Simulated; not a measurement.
# Sensitivity of the G0W0 gap of ZrSeS (1T monolayer (Janus))

Aim: change settings of a G0W0 run on ZrSeS (1T monolayer (Janus)) and see what moves.

Main program and level: unnamed code; G0W0 on PBE, plane waves, PAW; PAW set soft_1.

Report form: the programs' logs are mostly left out.

In doubt: GW ran without a cut-off Coulomb interaction for the vacuum (step 4), so the values of those runs are not to be relied on.

## Step 1: The structure

The cell holds 3 atoms: 1 Zr, 1 S and 1 Se. Cell: a = 3.748 Å, b = 3.748 Å, c = 29.200 Å, α = 90.0°, β = 90.0°, γ = 120.0°. Vacuum lies along c.

The structure was relaxed with PBE. The runs that relaxed it are not among those shown. The Coulomb interaction is cut off across the vacuum.

## Step 2: The base run: 3×3×1 mesh, 320 empty bands, screening to 54 eV, PAW set soft_1 files

G0W0 replaces the xc potential by the self-energy, built once from these orbitals. Only a window of levels is corrected, while the sums run over the empty bands that the input names. This step takes PAW set soft_1 files.

File input.yaml:

```yaml
crystal:
  lattice:
    - [3.7477856942, 0.0, 0.0]
    - [-1.8738928471, 3.2456776191, 0.0]
    - [0.0, 0.0, 29.2]
  atoms:
    - { symbol: Zr, position: [0.0, 0.0, 0.504270718] }
    - { symbol: S, position: [0.3333333333, 0.6666666667, 0.551681759] }
    - { symbol: Se, position: [0.6666666667, 0.3333333333, 0.448318241] }
  periodic: [true, true, false]
kpoints:
  mp_grid: { grid: [3, 3, 1] }
hamiltonian:
  xc: pbe
  pseudopotentials: { kind: paw, paw: { folder: soft_1 } }
scf:
  occupations: { method: fixed }
gw:
  n_empty_bands: 320
  ecut_chi: 54.0
  qp_bands: [v2, c2]
  qp_kpoints: band_edges
  screening: { model: contour_deformation }
```

Launch:

```sh
$ dft run input.yaml --threads 4 --pin off --max-ram 17510MiB --backend cpu --events-out ev --progress --plain --runs-dir out
```

Wall time 36 s (4 threads of Arm Neoverse V1, shared host); peak memory 2.2 GiB; 2.2 min of CPU time.

This step gave:

```yaml
bands_summed: 337
plane_waves_in_the_screening_matrix: 311
q_points_in_the_mesh: 9
g0w0_gap_on_the_mesh: 1.367 eV
k_of_the_valence_top: 0, 0, 0
k_of_the_conduction_bottom: 0, 0.3333, 0
starting_gap_on_the_mesh: 0.8282 eV
z_at_the_valence_top: 0.6726
z_at_the_conduction_bottom: 0.6707
least_direct_g0w0_gap_on_the_computed_points: 1.847 eV
```

The gap on the mesh goes from 0.83 eV to 1.37 eV, a correction of +0.54 eV. Between the two edge states, bare exchange in place of the xc potential would open the gap by 7.28 eV, and correlation takes back 6.74 eV.

## Step 3: Variant: taller cell

The cell differs from the one that the last finished run ended in (c 29.200 → 41.200 Å).

input.yaml, the sections that differ from step 2:

```yaml
crystal:
  lattice:
    - [3.7477856942, 0.0, 0.0]
    - [-1.8738928471, 3.2456776191, 0.0]
    - [0.0, 0.0, 41.2]
  atoms:
    - { symbol: Zr, position: [0.0, 0.0, 0.5030268195] }
    - { symbol: S, position: [0.3333333333, 0.6666666667, 0.5366288195] }
    - { symbol: Se, position: [0.6666666667, 0.3333333333, 0.4633711805] }
  periodic: [true, true, false]
gw:
  n_empty_bands: 451
  ecut_chi: 54.0
  qp_bands: [v2, c2]
  qp_kpoints: band_edges
  screening: { model: contour_deformation }
# kpoints, hamiltonian, scf: as in step 2
```

It took 93 s on 4 threads; peak memory 3.8 GiB; 5.9 min of CPU time.

The G0W0 gap on the mesh is 1.368 eV.

Against the base:

```csv
setting,base,variant
empty bands,320,451
cell height (Å),29.2,41.2
```

```csv
quantity,variant,base
starting gap on the mesh,0.828,0.828
G0W0 gap on the mesh,1.368,1.367
least direct G0W0 gap on the computed points,1.847,1.847
Z at the valence top,0.673,0.673
Z at the conduction bottom,0.671,0.671
```

## Step 4: Variant: repeated sheets, Coulomb interaction not cut

The cell differs from the one that the last finished run ended in (c 41.200 → 11.000 Å).

input.yaml, the sections that differ from step 3:

```yaml
crystal:
  lattice:
    - [3.7477856942, 0.0, 0.0]
    - [-1.8738928471, 3.2456776191, 0.0]
    - [0.0, 0.0, 11.0]
  atoms:
    - { symbol: Zr, position: [0.0, 0.0, 0.5113368149] }
    - { symbol: S, position: [0.3333333333, 0.6666666667, 0.6371915783] }
    - { symbol: Se, position: [0.6666666667, 0.3333333333, 0.3628084217] }
  periodic: [true, true, true]
gw:
  n_empty_bands: 120
  ecut_chi: 54.0
  qp_bands: [v2, c2]
  qp_kpoints: band_edges
  screening: { model: contour_deformation }
# kpoints, hamiltonian, scf: as in step 3
```

It took 4.3 s on 4 threads; peak memory 0.6 GiB.

Against the base:

```csv
setting,base,variant
empty bands,320,120
cell height (Å),29.2,11.0
Coulomb cut-off,across the vacuum,none
```

```csv
quantity,variant,base
starting gap on the mesh,0.829,0.828
G0W0 gap on the mesh,1.416,1.367
least direct G0W0 gap on the computed points,1.869,1.847
Z at the valence top,0.690,0.673
Z at the conduction bottom,0.688,0.671
```

## Step 5: Summary of results

```yaml
base: 1.37 eV, 36 s
taller_cell: 1.37 eV, 93 s
repeated_sheets_coulomb_interaction_not_cut: 1.42 eV, 4.3 s
```

**Reading.** Taller cell: the gap moves by +0.001 eV and the time by a factor of 2.6. The variant differs from the base in empty bands and cell height together, so the change can't be laid to one of them. Repeated sheets, Coulomb interaction not cut: the gap moves by +0.05 eV and the time by a factor of 0.12; such settings are too crude to quote. The variant differs from the base in empty bands, cell height and Coulomb cut-off together, so the change can't be laid to one of them. All runs here use a coarse mesh and modest cutoffs; they test settings and are not final values. Mesh or cutoff lie under what a gap needs, so these runs test behaviour and cost; their gaps are not to be quoted. The mesh in the plane is coarse for a sheet; gap and any exciton binding can still move on denser ones. The many-body steps are scalar-relativistic: spin-orbit coupling is not in them.

[Paths, hosts, dates, memory and timing lines, banners, echoed tables and standing remarks are left out of the program output.]

[Logs are printed without paths, hosts, clocks, repeated set-up lines and the standing remarks that a program may print on its own settings, such as how far it seeks lower states.]

[Runs of the session that timed out or met a known fault of the program may be left out.]

[Cells called generated may have been cut or substituted from an entry of the Crystallography Open Database or the Materials Project.]

[Hosts, paths, dates, database ids (printed as entryN), source tags and the programs' standing remarks are cut or masked in the printed files.]
